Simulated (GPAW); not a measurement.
# Calculated records

```
Work function of Sb2Se3 quintuple layer monolayer at several levels
1.0
     4.06364    0.00000    0.00000
    -2.03182    3.51921    0.00000
     0.00000    0.00000   24.88880
Se Sb
3 2
Direct
  0.33333 0.66667 0.36161
  0.00000 0.00000 0.50000
  0.66667 0.33333 0.63839
  0.66667 0.33333 0.42386
  0.33333 0.66667 0.57614
# method: GPAW, PAW setups; slab in vacuum (and 2 further levels or steps)
# program: GPAW 26.7.0
# settings of one run: mode pw, cutoff 400 eV, PBE, k mesh (9, 9), fermi-dirac smearing, smearing width 0.05 eV, nbands 160, dipole on, probe 6.8 Å, vac 9 Å
# cost: 9 runs, 31 min in all on 1 thread of Arm Neoverse V1, shared host (the runs of this entry)
# notes: Work functions of a gapped slab move with the place of the Fermi level in the gap; over the runs without a planted fault the highest filled level on the mesh lies 5.29 (lcao) to 5.90 eV (vdW-DF2) under the upper vacuum level. The layer’s cell and atoms come from the relaxation; spin-orbit coupling and temperature are left out.
# work function, both faces (Fermi level placed in the gap by the smearing): 5.18 eV
# ionisation energy from the upper face (highest filled level on the mesh): 5.51 eV
# electron affinity from the upper face (lowest empty Kohn-Sham level on the mesh): 4.98 eV
# dipole along the normal: 3.5e-5 e Å, near the numerical noise
```

[Logs are printed without paths, hosts, clocks, repeated set-up lines and the standing remarks that a program may print on its own settings, such as how far it seeks lower states.]

[Hosts, paths, dates, database ids (printed as entryN), source tags and the programs' standing remarks are cut or masked in the printed files.]
